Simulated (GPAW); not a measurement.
## A 7-layer slab of Sr(111): simulated STM images

Wanted: filled- and empty-state images of a 7-layer slab of Sr(111), with its work function.

Program: GPAW 26.7.0. Level of theory: GPAW, PAW setups; slab in vacuum, relaxation, in the first sound run; inputs show where later runs differ. Results are calculated unless marked as measured.

## 1. The starting structure

The cell holds 7 atoms: 7 Sr. Cell: a = 4.299 Å, b = 4.299 Å, c = 35.062 Å, α = 90.0°, β = 90.0°, γ = 60.0°. Vacuum lies along c.

## 2. Relaxing the atoms

Forces are removed first; all later runs use this geometry. The lowest 3 atoms are held at bulk positions and keep their forces.

File run.py:

```python
import json
import numpy as np
from ase import Atoms
from ase.constraints import FixAtoms
from ase.optimize import BFGS
from gpaw import GPAW, PW

slab = Atoms(
    ['Sr', 'Sr', 'Sr', 'Sr', 'Sr', 'Sr', 'Sr'],
    positions=[
        [0.00000, 0.00000, 7.00000],
        [2.14960, 1.24107, 10.51029],
        [4.29921, 2.48215, 14.02058],
        [0.00000, 0.00000, 17.53087],
        [2.14960, 1.24107, 21.04116],
        [4.29921, 2.48215, 24.55145],
        [0.00000, 0.00000, 28.06174]],
    cell=[[4.29921, 0.0, 0.0], [2.1496, 3.72322, 0.0], [0.0, 0.0, 35.06174]],
    pbc=[True, True, False])

slab.calc = GPAW(mode=PW(400), xc='PBE', kpts={'size': (9, 9, 1), 'gamma': True},
                 occupations={'name': 'fermi-dirac', 'width': 0.1}, nbands='160%',
                 convergence={'density': 1e-05}, maxiter=200,
                 poissonsolver={'dipolelayer': 'xy'},
                 symmetry={'tolerance': 1e-3, 'extra_ids': [1, 1, 1, 0, 0, 0, 0]}, txt='slab.txt')
result = {}
slab.set_constraint(FixAtoms([0, 1, 2]))
path = []
opt = BFGS(slab, maxstep=0.2)
opt.attach(lambda: path.append((slab.get_potential_energy(), slab.positions.tolist(), slab.get_forces().tolist())))
result['relaxed'] = bool(opt.run(fmax=0.03, steps=40))
result['path'] = path
energy = slab.get_potential_energy()
fermi = slab.calc.get_fermi_level()
v = slab.calc.get_electrostatic_potential().mean((0, 1)) - fermi
n = slab.calc.get_pseudo_density().mean((0, 1))
L = slab.cell[2, 2]
z = np.arange(len(v)) * L / len(v)
low, high = slab.positions[:, 2].min(), slab.positions[:, 2].max()
below, above = np.interp([low - 4.8, high + 4.8], z, v)
slopes = [np.interp(x, z, np.gradient(v, z)) for x in (low - 4.8, high + 4.8)]
eps = np.array([[slab.calc.get_eigenvalues(k, s) for k in range(len(slab.calc.get_ibz_k_points()))]
                for s in range(slab.calc.get_number_of_spins())]) - fermi
top, bottom = eps[eps < 0].max(), eps[eps > 0].min()
dipole = slab.get_dipole_moment()[2]
print(f'energy {energy:.4f} eV, Fermi level {fermi:.4f} eV, dipole {dipole:.5f} e A')
print(f'potential 4.8 A off the faces, from the Fermi level: lower {below:.4f} eV, upper {above:.4f} eV')
print(f'slope of the potential there: lower {slopes[0]:.5f}, upper {slopes[1]:.5f} eV/A')
print(f'nearest levels on the mesh: {top:.4f} and {bottom:.4f} eV')
print('magnetic moment', round(slab.get_magnetic_moment(), 3))
result.update(energy=energy, fermi=fermi, dipole=dipole, below=below, above=above, slopes=slopes, edges=[top, bottom],
              z=z.tolist(), v=v.tolist(), n=n.tolist(), positions=slab.positions.tolist(),
              forces=slab.get_forces(apply_constraint=False).tolist(), moments=slab.get_magnetic_moments().tolist())
json.dump(result, open('result.json', 'w'))
```

Command:

```sh
$ OMP_NUM_THREADS=1 OPENBLAS_NUM_THREADS=1 python run.py
```

The log of the run:

```text
Step          Energy          fmax
BFGS:    0      -11.124283        0.070096
BFGS:    1      -11.124391        0.068694
BFGS:    2      -11.126767        0.019862
energy -10.9647 eV, Fermi level 1.6718 eV, dipole 0.00144 e A
potential 4.8 A off the faces, from the Fermi level: lower 2.7081 eV, upper 2.6918 eV
slope of the potential there: lower -0.00915, upper 0.00909 eV/A
nearest levels on the mesh: -0.0243 and 0.0346 eV
magnetic moment 0.0
```

It took 18 min on 1 thread of AMD EPYC (Zen 3), shared host; peak memory 0.38 GiB.

Relaxation path:

```
step  energy less that of the first step (eV)  largest force (eV/Å)
   1                                   0.0000                0.0701
   2                                  -0.0001                0.0687
   3                                  -0.0028                0.0199
```

The atoms that moved most (Å):

```
atom     dx     dy      dz  length
 Sr7  0.000  0.000  -0.042   0.042
 Sr6  0.000  0.000   0.031   0.031
```

The relaxed structure:

```cif
data_structure
_symmetry_space_group_name_H-M 'P 1'
_symmetry_Int_Tables_number 1
_cell_length_a 4.2992
_cell_length_b 4.2992
_cell_length_c 35.0617
_cell_angle_alpha 90.000
_cell_angle_beta 90.000
_cell_angle_gamma 60.000
_cell_volume 561.23
loop_
_atom_site_label
_atom_site_type_symbol
_atom_site_fract_x
_atom_site_fract_y
_atom_site_fract_z
_atom_site_occupancy
Sr1 Sr 0.00000 0.00000 0.19965 1
Sr2 Sr 0.33333 0.33333 0.29977 1
Sr3 Sr 0.66667 0.66667 0.39988 1
Sr4 Sr 0.00000 0.00000 0.50000 1
Sr5 Sr 0.33333 0.33333 0.60016 1
Sr6 Sr 0.66667 0.66667 0.70112 1
Sr7 Sr 0.00000 0.00000 0.79915 1
```

This step gave:

```
dipole along the normal                    : 0.001435 e·Å
levels nearest the Fermi level on the mesh : -0.02433, 0.03460 eV from the Fermi level
upper work function                        : 2.692 eV
lower work function                        : 2.708 eV
```

The electrostatic potential energy of an electron (without an applied field's), less the Fermi level, planar mean oscillates, so the rows of the table below give means over windows of 3.46 Å about each position, cut where the curve ends. Its maxima inside the range that stand out by 2 % of the span (Å: eV): 8.8: 1.67, 12.2: 1.66, 15.8: 1.68, 19.3: 1.69, 22.8: 1.71, 26.3: 1.55. Its minima: 7.0: -12.8, 10.5: -12.7, 14.1: -12.7, 17.5: -12.8, 21.0: -12.7, 24.6: -12.7, 28.0: -12.8.

The electrostatic potential energy of an electron (without an applied field's), less the Fermi level, planar mean by z; means over each step:

```
z (Å)  electrostatic potential energy of an electron (without an applied field's), less the Fermi level, planar mean (eV)
 1.73                                                                                                                2.70
 5.19                                                                                                              -0.445
 8.65                                                                                                               -3.31
12.11                                                                                                               -3.32
15.57                                                                                                               -3.29
19.03                                                                                                               -3.32
22.49                                                                                                               -3.24
25.95                                                                                                               -3.58
29.41                                                                                                               -2.18
32.87                                                                                                                2.68
```

The pseudo valence density, planar mean oscillates, so the rows of the table below give means over windows of 3.46 Å about each position, cut where the curve ends. Its maxima inside the range that stand out by 2 % of the span (Å: e/Å³): 6.9: 0.477, 10.6: 0.469, 14.1: 0.478, 17.5: 0.481, 21.0: 0.478, 24.7: 0.470, 27.9: 0.470. Its minima: 8.7: 0.0412, 12.3: 0.0412, 15.8: 0.0412, 19.3: 0.0412, 22.7: 0.0404, 26.4: 0.0433.

Table of pseudo valence density, planar mean by z; means over each step:

```
z (Å)  pseudo valence density, planar mean (e/Å³)
 1.73                                      1.5e-4
 5.19                                      0.0789
 8.65                                       0.175
12.11                                       0.174
15.57                                       0.175
19.03                                       0.175
22.49                                       0.172
25.95                                       0.183
29.41                                       0.131
32.87                                      3.3e-4
```

The relaxation lowered the energy of the cell by 0.00282 eV (energies extrapolated to zero smearing; the optimiser's log prints free energies). The largest force left on a free atom is 0.020 eV/Å.

[end of part 1 of 2]

[Logs are printed without paths, hosts, clocks, repeated set-up lines and the standing remarks that a program may print on its own settings, such as how far it seeks lower states.]

[Hosts, paths, dates, database ids (printed as entryN), source tags and the programs' standing remarks are cut or masked in the printed files.]
